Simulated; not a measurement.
# The 1T-NiSe2 monolayer under a gate

Wanted: Fermi level and gate voltage of the 1T-NiSe2 monolayer as it is charged.

Program: an electronic-structure code. Level of theory: plane-wave DFT, PBE-D3(BJ), built-in PAW. Results are calculated unless marked as measured.

## (1) The starting structure

The cell holds 3 atoms: 2 Se and 1 Ni. Cell: a = 3.550 Å, b = 3.550 Å, c = 35.441 Å, α = 90.0°, β = 90.0°, γ = 120.0°. Vacuum lies along c.

## (2) Relaxation

The starting cell is a guess, so the in-plane lattice and the atoms are relaxed first, with the slab cut off from its images along the normal.

The input, input.yaml:

```yaml
crystal:
  lattice:
    - [3.55, 0.0, 0.0]
    - [-1.775, 3.0743901834, 0.0]
    - [0.0, 0.0, 35.4414840308]
  atoms:
    - { symbol: Se, position: [0.6666666667, 0.3333333333, 0.4683776781] }
    - { symbol: Ni, position: [0.0, 0.0, 0.5] }
    - { symbol: Se, position: [0.3333333333, 0.6666666667, 0.5316223219] }
  periodic: [true, true, false]
kpoints:
  mp_grid: { grid: [12, 12, 1] }
hamiltonian:
  xc: pbe
  dispersion: d3bj
scf:
  occupations: { method: fermi_dirac, width: 0.05 }
  convergence: { dr2_threshold: 1.0e-09 }
relax:
  f_tol: 0.004
  max_steps: 90
  cell: {}
output:
  write_potential: true
  write_density: true
  volumetric_format: npy
```

The run is started by

```sh
$ dft run input.yaml --threads 4 --pin off --max-ram 16384MiB --backend cpu --events-out ev --progress --plain --runs-dir out
```

Numbers of over 12 decimals in the logs are rounded to 6 here.

The log of the run:

```text
Warning: relax.cell: scf.convergence.dr2_threshold = 1e-9 eV is looser than the 2.00194948056e-10 eV advised for a relaxation that steers and ends on the stress (1e-10 eV for each atom of the cell: 3, times the square of relax.cell.stress_2d_tol = 0.05 N/m over 12.2 Å (the atoms' height at the walk's start and 5 Å past either face), 4.084e-2 GPa, over a crystal's default 0.05). What an SCF threshold leaves in a stress goes as its square root, and in the free energy as the threshold itself, and one threshold admits the most on a small cell: [figures from the program's tests cut] Set scf.convergence.dr2_threshold to 2.00194948056e-10 eV or tighter. [rest of the remark cut]
Engine: dft, aarch64-unknown-linux-gnu
Pseudopotentials: kind: paw
Pseudopotential: Se, paw, valence charge 16, recommended cutoff 420 eV (normal), Se.paw
Pseudopotential: Ni, paw, valence charge 18, recommended cutoff 420 eV (normal), Ni.paw
Functional definition: PBE
  parameter kappa = 0.804
  parameter beta = 0.066725
  exchange = pbe_x(kappa = kappa, mu = beta*pi^2/3)
  correlation = pbe_c(beta = beta)
Crystal: 3 atoms, lattice volume = 386.811 Å³
Basis set: ecut = 420 eV, 7481 PW (Γ), exchange–correlation on 48×48×480 points (8 copies of the dense FFT grid, shifted against one another)
Bands: 30, of which v1, the nominal top of the filled ones, is band 25 counted from 1 (24 counted from 0)
Symmetry: 12 space group operations
Space group: P-3m1 (ITA 164), of the structure as read, at distance tolerance 7.3e-5 Å
k-points: 19 of 144
Non-local potential: Se, projectors of the file, l = 0: 2, l = 1: 2, l = 2: 3, l = 3: 1
Non-local potential: Ni, projectors of the file, l = 0: 3, l = 1: 2, l = 2: 3, l = 3: 1
PAW form: soft (Blöchl's): semilocal exchange-correlation on the pseudo side does not see the compensation charge
PAW one-centre angular grid: Se, 590 points (default); XC on 64 Gauss nodes
PAW one-centre angular grid: Ni, 590 points (default); XC on 64 Gauss nodes
Initial density: superposition of atomic densities (neutral atoms: chi_scale 0, normalization atom), corrected by the library's trained network
Initial wavefunctions: pseudopotential atomic-orbital guess
Functional: x = pbe(κ = 0.804, μ = 0.219515), c = pbe(β = 0.066725)
SCF iter   1: F=—  HF=-16779.263462 eV  |F-HF|=—  |Δ(HF+E_count)|=         —  Δρ=3.42e-3  dr2=3.68e-2  ethr=1.77e-3  ⟨swp⟩=13.4  Hψ=3531  notcnv=0
preconditioner: auto → LDOS  [insulator: Δε(μ)=0.393 eV  Ē_g=8.981 eV  σ=0.050 eV  W_gap=0.96  n_scr=20 (ndim 8)  ℏωp=8.9 eV  f_vac=0.829  D(μ)=0.10/eV (n_scr^D=2)  ε∞_Penn≈2.0  β→1.0]
SCF iter   2: F=—  HF=-16779.268572 eV  |F-HF|=—  |Δ(HF+E_count)|=   5.11e-3  Δρ=7.91e-3  dr2=1.81e-1  ethr=7.35e-5  ⟨swp⟩=4.2  Hψ=1606  notcnv=0
SCF iter   3: F=—  HF=-16779.256038 eV  |F-HF|=—  |Δ(HF+E_count)|=   1.25e-2  Δρ=2.78e-3  dr2=2.26e-2  ethr=7.35e-5  ⟨swp⟩=3.6  Hψ=1317  notcnv=0
SCF iter   4: F=—  HF=-16779.254000 eV  |F-HF|=—  |Δ(HF+E_count)|=   2.04e-3  Δρ=2.97e-4  dr2=2.91e-4  ethr=4.52e-5  ⟨swp⟩=2.9  Hψ=953  notcnv=0
SCF iter   5: F=—  HF=-16779.253875 eV  |F-HF|=—  |Δ(HF+E_count)|=   1.26e-4  Δρ=2.40e-4  dr2=1.35e-4  ethr=5.82e-7  ⟨swp⟩=3.0  Hψ=964  notcnv=0
SCF iter   6: F=—  HF=-16779.253855 eV  |F-HF|=—  |Δ(HF+E_count)|=   1.99e-5  Δρ=4.73e-5  dr2=4.58e-6  ethr=2.70e-7  ⟨swp⟩=2.9  Hψ=817  notcnv=0
SCF iter   7: F=—  HF=-16779.253910 eV  |F-HF|=—  |Δ(HF+E_count)|=   5.48e-5  Δρ=7.21e-5  dr2=1.63e-5  ethr=9.17e-9  ⟨swp⟩=3.5  Hψ=1315  notcnv=0
SCF iter   8: F=—  HF=-16779.253908 eV  |F-HF|=—  |Δ(HF+E_count)|=   1.56e-6  Δρ=7.67e-6  dr2=2.15e-7  ethr=9.17e-9  ⟨swp⟩=3.2  Hψ=942  notcnv=0
SCF iter   9: F=—  HF=-16779.253908 eV  |F-HF|=—  |Δ(HF+E_count)|=   1.44e-7  Δρ=6.67e-7  dr2=3.43e-9  ethr=4.29e-10  ⟨swp⟩=2.8  Hψ=929  notcnv=0
SCF iter  10: F=-16779.253908 eV  HF=-16779.253908 eV  |F-HF|=6.48e-10  |Δ(HF+E_count)|=   9.55e-9  Δρ=1.29e-7  dr2=4.35e-11  ethr=2.00e-12  ⟨swp⟩=12.4  Hψ=4543  notcnv=0
SCF 1 converged in 10 iterations: F = -16779.253908 eV  dr2 = 4.35e-11
  greatest PAW one-centre occupation: 1.000 electrons in one spin orbital (limit 2), on the Ni atom at site 1 (counted from 0), in its partial waves of l = 1
relax step   1: F+E_penalty+E_count = -16779.25390828 eV  Δ(F+E_penalty+E_count) = +0.000e0 eV  max|allowed force component| = 1.262e0 eV/Å  Δτ_max = 0.0000 Å  P = +1.935 N/m  Ω = 386.811 Å³  fix = [c, alpha, beta]  reactions: c +0.000 N/m  (10 SCF iters, accepted)
Crystal: 3 atoms, lattice volume = 373.921 Å³
Basis set: ecut = 420 eV, 7277 PW (Γ), exchange–correlation on 48×48×480 points (8 copies of the dense FFT grid, shifted against one another)
Initial density: handed on by an earlier stage of this run
Initial wavefunctions: those handed on with the density
iter 1 solved again at ethr=8.96e-5 eV; its pass at ethr=3.10e-3 eV (dr2=4.48e-2 eV) is discarded
SCF iter   1: F=—  HF=-16779.406890 eV  |F-HF|=—  |Δ(HF+E_count)|=         —  Δρ=5.67e-3  dr2=4.64e-2  ethr=8.96e-5  ⟨swp⟩=3.0  Hψ=3797  notcnv=0
preconditioner: auto → LDOS  [metal: Δε(μ)=0.097 eV  Ē_g=8.802 eV  σ=0.050 eV  W_gap=0.39  n_scr=22 (ndim 8)  ℏωp=9.0 eV  f_vac=0.820  D(μ)=0.60/eV (n_scr^D=6)  β→1.0]
SCF iter   2: F=—  HF=-16779.413919 eV  |F-HF|=—  |Δ(HF+E_count)|=   7.03e-3  Δρ=7.41e-3  dr2=1.44e-1  ethr=8.96e-5  ⟨swp⟩=3.2  Hψ=1203  notcnv=0  recentre
SCF iter   3: F=—  HF=-16779.402609 eV  |F-HF|=—  |Δ(HF+E_count)|=   1.13e-2  Δρ=3.29e-3  dr2=2.62e-2  ethr=8.96e-5  ⟨swp⟩=3.5  Hψ=1391  notcnv=0  defer=1
SCF iter   4: F=—  HF=-16779.400512 eV  |F-HF|=—  |Δ(HF+E_count)|=   2.10e-3  Δρ=3.39e-4  dr2=3.85e-4  ethr=5.23e-5  ⟨swp⟩=2.2  Hψ=894  notcnv=0  defer=1
SCF iter   5: F=—  HF=-16779.400494 eV  |F-HF|=—  |Δ(HF+E_count)|=   1.85e-5  Δρ=9.40e-5  dr2=2.79e-5  ethr=7.70e-7  ⟨swp⟩=3.1  Hψ=1208  notcnv=0  defer=1
SCF iter   6: F=—  HF=-16779.400507 eV  |F-HF|=—  |Δ(HF+E_count)|=   1.32e-5  Δρ=1.70e-5  dr2=1.19e-6  ethr=5.58e-8  ⟨swp⟩=3.3  Hψ=1109  notcnv=0  defer=1
SCF iter   7: F=—  HF=-16779.400536 eV  |F-HF|=—  |Δ(HF+E_count)|=   2.94e-5  Δρ=2.87e-6  dr2=4.08e-8  ethr=2.38e-9  ⟨swp⟩=3.2  Hψ=1073  notcnv=0  defer=1
SCF iter   8: F=—  HF=-16779.400537 eV  |F-HF|=—  |Δ(HF+E_count)|=   6.22e-7  Δρ=2.61e-6  dr2=1.77e-8  ethr=8.16e-11  ⟨swp⟩=3.1  Hψ=1197  notcnv=0  defer=1
SCF iter   9: F=—  HF=-16779.400537 eV  |F-HF|=—  |Δ(HF+E_count)|=   2.23e-7  Δρ=6.15e-7  dr2=1.17e-9  ethr=3.54e-11  ⟨swp⟩=2.3  Hψ=795  notcnv=0  defer=1
SCF iter  10: F=-16779.400537 eV  HF=-16779.400537 eV  |F-HF|=4.81e-9  |Δ(HF+E_count)|=   1.03e-9  Δρ=1.10e-7  dr2=3.48e-11  ethr=2.00e-12  ⟨swp⟩=10.4  Hψ=3910  notcnv=0
[...]
SCF iter   2: F=—  HF=-16779.401251 eV  |F-HF|=—  |Δ(HF+E_count)|=   1.64e-5  Δρ=7.46e-5  dr2=9.23e-6  ethr=1.52e-7  ⟨swp⟩=2.3  Hψ=1110  notcnv=0
SCF iter   3: F=—  HF=-16779.401248 eV  |F-HF|=—  |Δ(HF+E_count)|=   3.14e-6  Δρ=2.56e-5  dr2=1.88e-6  ethr=1.85e-8  ⟨swp⟩=3.0  Hψ=1203  notcnv=0
SCF iter   4: F=—  HF=-16779.401277 eV  |F-HF|=—  |Δ(HF+E_count)|=   2.93e-5  Δρ=2.13e-5  dr2=1.01e-6  ethr=3.77e-9  ⟨swp⟩=3.0  Hψ=1231  notcnv=0
SCF iter   5: F=—  HF=-16779.401277 eV  |F-HF|=—  |Δ(HF+E_count)|=   2.03e-7  Δρ=3.60e-6  dr2=1.27e-7  ethr=2.01e-9  ⟨swp⟩=2.1  Hψ=740  notcnv=0
SCF iter   6: F=—  HF=-16779.401277 eV  |F-HF|=—  |Δ(HF+E_count)|=   7.07e-8  Δρ=1.23e-6  dr2=9.29e-9  ethr=2.53e-10  ⟨swp⟩=3.3  Hψ=1035  notcnv=0
SCF iter   7: F=—  HF=-16779.401277 eV  |F-HF|=—  |Δ(HF+E_count)|=   4.85e-8  Δρ=7.61e-7  dr2=2.68e-9  ethr=1.86e-11  ⟨swp⟩=3.3  Hψ=1266  notcnv=0
SCF iter   8: F=-16779.401277 eV  HF=-16779.401277 eV  |F-HF|=5.17e-10  |Δ(HF+E_count)|=   1.23e-8  Δρ=2.39e-7  dr2=1.70e-10  ethr=2.00e-12  ⟨swp⟩=10.7  Hψ=3864  notcnv=0
SCF 3 converged in 8 iterations: F = -16779.401277 eV  dr2 = 1.70e-10
relax step   3: F+E_penalty+E_count = -16779.40127707 eV  Δ(F+E_penalty+E_count) = -7.399e-4 eV  max|allowed force component| = 1.693e-2 eV/Å  Δτ_max = 0.0083 Å  P = -0.042 N/m  Ω = 374.360 Å³  energy of the carried Pulay correction = +2.810e-4 eV  fix = [c, alpha, beta]  reactions: c -0.000 N/m  (8 SCF iters, accepted)
[...]
relax step   4: F+E_penalty+E_count = -16779.40130456 eV  Δ(F+E_penalty+E_count) = -2.749e-5 eV  max|allowed force component| = 3.701e-4 eV/Å  Δτ_max = 0.0020 Å  P = -0.001 N/m  Ω = 374.465 Å³  energy of the carried Pulay correction = +2.786e-4 eV  fix = [c, alpha, beta]  reactions: c -0.000 N/m  (6 SCF iters, accepted)
Initial wavefunctions: pseudopotential atomic-orbital guess (no wavefunctions were taken with the density)
iter 1 solved again at ethr=3.96e-7 eV; its pass at ethr=3.10e-3 eV (dr2=1.98e-4 eV) is discarded
SCF iter   1: F=—  HF=-16779.400990 eV  |F-HF|=—  |Δ(HF+E_count)|=         —  Δρ=1.10e-5  dr2=7.91e-8  ethr=3.96e-7  ⟨swp⟩=5.9  Hψ=5421  notcnv=0
eigensolver tolerance schedule: the retry pair's looser diagonalisation over-reported the residual by 2505.88 of it (diagonalisation noise at 0.47 of the residual, at the tolerance the schedule requests for it); recorded, not acted on — ethr = c·dr2/N_el stays at c = 1.0e-1
preconditioner: auto → LDOS  [metal: Δε(μ)=0.092 eV  Ē_g=8.823 eV  σ=0.050 eV  W_gap=0.37  n_scr=22 (ndim 8)  ℏωp=9.0 eV  f_vac=0.821  D(μ)=0.61/eV (n_scr^D=6)  β→1.0]
SCF iter   2: F=—  HF=-16779.401045 eV  |F-HF|=—  |Δ(HF+E_count)|=   5.47e-5  Δρ=6.56e-5  dr2=1.13e-5  ethr=1.58e-10  ⟨swp⟩=5.1  Hψ=1941  notcnv=0
SCF iter   3: F=—  HF=-16779.401043 eV  |F-HF|=—  |Δ(HF+E_count)|=   2.24e-6  Δρ=3.70e-5  dr2=3.92e-6  ethr=1.58e-10  ⟨swp⟩=4.0  Hψ=1384  notcnv=0
SCF iter   4: F=—  HF=-16779.401044 eV  |F-HF|=—  |Δ(HF+E_count)|=   8.28e-7  Δρ=1.02e-5  dr2=2.68e-7  ethr=1.58e-10  ⟨swp⟩=3.0  Hψ=1238  notcnv=0
SCF iter   5: F=—  HF=-16779.401044 eV  |F-HF|=—  |Δ(HF+E_count)|=   1.76e-7  Δρ=2.05e-6  dr2=1.29e-8  ethr=1.58e-10  ⟨swp⟩=2.5  Hψ=928  notcnv=0
SCF iter   6: F=—  HF=-16779.401044 eV  |F-HF|=—  |Δ(HF+E_count)|=   5.21e-8  Δρ=7.39e-7  dr2=1.38e-9  ethr=2.57e-11  ⟨swp⟩=2.1  Hψ=745  notcnv=0
iter 7 met the thresholds in force, and the SCF goes on: an eigenvalue changes by 2.16 meV, over its tolerance of 1.05 meV (output.eigenvalues, Limitations)
SCF iter   7: F=-16779.401044 eV  HF=-16779.401044 eV  |F-HF|=3.60e-10  |Δ(HF+E_count)|=   5.90e-9  Δρ=1.53e-7  dr2=5.59e-11  ethr=2.00e-12  ⟨swp⟩=16.9  Hψ=4557  notcnv=0
iter 8 met the thresholds in force, and the SCF goes on: an eigenvalue changes by 1.86 meV, over its tolerance of 1.00 meV (output.eigenvalues, Limitations)
SCF iter   8: F=-16779.401044 eV  HF=-16779.401044 eV  |F-HF|=3.75e-10  |Δ(HF+E_count)|=    0.00e0  Δρ=9.78e-9  dr2=2.13e-13  ethr=1.00e-12  ⟨swp⟩=8.0  Hψ=3293  notcnv=0
Mixer restart at iter 8: flushing history
SCF iter   9: F=-16779.401044 eV  HF=-16779.401044 eV  |F-HF|=1.46e-11  |Δ(HF+E_count)|=  5.31e-10  Δρ=4.26e-8  dr2=7.47e-12  ethr=1.00e-12  ⟨swp⟩=6.8  Hψ=3039  notcnv=0
SCF 5 converged in 9 iterations: F = -16779.401044 eV  dr2 = 7.47e-12
relax step   5: F+E_penalty+E_count = -16779.40104392 eV  Δ(F+E_penalty+E_count) = +2.606e-4 eV  max|allowed force component| = 4.936e-4 eV/Å  Δτ_max = 0.0000 Å  P = +0.000 N/m  Ω = 374.465 Å³  fix = [c, alpha, beta]  reactions: c +0.000 N/m  stress off target by 3.84e-4 N/m on what of the cell is left free  SCF on the basis re-selected at this cell (its energy is not comparable with the rows above)  (9 SCF iters)
basis re-selected at this cell: Δ(F+E_penalty+E_count) = +2.606e-4 eV, ΔP = +0.001 N/m vs the last step (what re-selecting the basis moved, of the pressure what is left beyond the Pulay correction that the steps carried, after the strain that the cell walked since its last selection, with what the two solves' SCF thresholds leave and, on support functions, any second-order correction that the steps lacked; it is no m [...]
SCF converged after 9 iterations
an eigenvalue changed by more than its tolerance at an iteration that met the thresholds in force, so the SCF went on 2 times, its first undamped step at iteration 8: the last check found none over its tolerance
Free energy (F): -16779.401044 eV
Harris-Foulkes:  -16779.401044 eV  (|F-HF|=1.46e-11)
Internal energy: -16779.395370 eV  (E = F + TS)
E sigma→0 (E₀):  -16779.398207 eV
Entropy (-TS):   -0.005674 eV (-1.891 meV/atom)
Fermi energy:    -4.898147 eV
--- Per-component energies (eV) ---
  E_band       = -1911.208635
  E_kinetic    = 518.601209
  E_local      = -171273.848942  (includes V_loc(G=0)·N_el)
  E_nonlocal   = -556.568280
  E_hartree    = 84896.024960
  E_xc         = -292.927115
  E_vxc        = -305.325587  (∫ρ·V_xc dr)
  E_paw        = -5451.647633  (= ΣΔE_a)
  E_vpaw       = -86.115861  (= ΣTr[D̂ρ^β])
  E_aug_tail   = -0.000647  (compensation charges beyond the density's cutoff)
  E_ewald      = 75381.766903
  E_disp       = -0.795825  (pairwise vdW)
  E_smearing   = -0.005674  (= −TS)
  E_closure    = -0.000000  (closes the sum)
  Σ components = -16779.401044   (vs F -16779.401044, Δ=0.00e0)
--- Forces (eV/Å), atoms counted from 1 ---
  atom   1  Se     0.00000000     0.00000000    -0.00049358
  atom   2  Ni     0.00000000     0.00000000     0.00000000
  atom   3  Se     0.00000000    -0.00000000     0.00049358
  max |Σ_I F_I| component: 5.78e-19 eV/Å
--- 2D stress c σ (N/m, compression-positive) ---
        0.000384      -0.000000       0.000000
       -0.000000       0.000384       0.000000
        0.000000       0.000000       0.000000
  P = ½ c Tr σ = 0.0004 N/m
--- Band table (eV; the first three rows and the last of 19) ---
  k-point 0: bands = [... 21 lower, -6.6972, -5.9858, -4.9026, -4.9026, -3.3440, -3.3440, -0.7186, -0.3831, ... 1 higher]
  k-point 1: bands = [... 21 lower, -6.7773, -5.8549, -5.3038, -5.0233, -3.7658, -3.3903, -0.5578, -0.2766, ... 1 higher]
  k-point 2: bands = [... 21 lower, -7.0127, -5.9761, -5.5450, -5.3630, -4.5669, -3.4747, -0.1862, 0.0073, ... 1 higher]
  k-point 18: bands = [... 21 lower, -8.1355, -7.3307, -6.6589, -6.6589, -4.4982, -4.4982, 1.0163, 2.7156, ... 1 higher]
  the weakly bound empty levels are not read free of the cell's end (no_gap_told)
--- Relaxed structure (4 steps of the walk, 4 accepted, 1 SCFs on fresh bases) ---
  F+E_penalty+E_count = -16779.40104392 eV   max|allowed force component| = 4.936e-4 eV/Å   (the final SCF, on the basis selected at the relaxed cell)
  cell:  # Å, volume = 374.4653 Å³
    - [3.492887, 0, 0]
    - [-1.746443, 3.024929, 0]
    - [0, 0, 35.4414840308]
  atoms:
    - { symbol: Se, position: [0.666667, 0.333333, 0.464487] }
    - { symbol: Ni, position: [0, 0, 0.500000] }
    - { symbol: Se, position: [0.333333, 0.666667, 0.535513] }
```

Wall time 19 s (4 threads of Arm Neoverse V1, shared host); peak memory 0.79 GiB; 73 s of CPU time.

This run has no spin polarisation, although Ni can carry a moment.

Relaxation path:

| step | energy less that of the first step (eV) | largest force component (eV/Å) | volume (Å³) |
| --- | --- | --- | --- |
| 1 | 0.0000 | 1.2618 | 386.81 |
| 2 | -0.1466 | 0.0851 | 373.92 |
| 3 | -0.1474 | 0.0169 | 374.36 |
| 4 | -0.1474 | 0.0004 | 374.47 |
| 5* | -0.1471 | 0.0005 | 374.47 |

Relaxation steps marked * repeat the geometry before them on a plane-wave basis chosen anew for their cell, so energy and pressure can jump there.

The run keeps the 12 symmetry operations that it works with, so distortions that break them were not tested.

| cell as run | before | after | change |
| --- | --- | --- | --- |
| a (Å) | 3.550 | 3.493 | -1.6 % |
| b (Å) | 3.550 | 3.493 | -1.6 % |

The atoms that moved most (Å, along periodic axes as changes of fractional coordinates times the final cell, across vacuum about the mean position):

| atom | dx | dy | dz | length |
| --- | --- | --- | --- | --- |
| Se1 | 0.000 | 0.000 | -0.138 | 0.138 |
| Se3 | 0.000 | 0.000 | 0.138 | 0.138 |

Final coordinates:

```xyz
3
Lattice="3.4929 0.0000 0.0000 -1.7464 3.0249 0.0000 0.0000 0.0000 35.4415" Properties=species:S:1:pos:R:3
Se    1.7464    1.0083   16.4621
Ni    0.0000    0.0000   17.7207
Se    0.0000    2.0166   18.9794
```

Numbers from this step:

- energy at zero smearing: -16779.3982 eV

The lattice constant a goes from 3.550 to 3.493 Å.

(Continued in part 2 of 3.)

[Logs are printed without paths, hosts, clocks, repeated set-up lines and the standing remarks that a program may print on its own settings, such as how far it seeks lower states.]

[Hosts, paths, dates, database ids (printed as entryN), source tags and the programs' standing remarks are cut or masked in the printed files.]

[Maps of the electrostatic potential energy from the program leave out the sawtooth potential of an applied field or a dipole correction, so their vacuum need not be flat; planar profiles and work functions include it.]
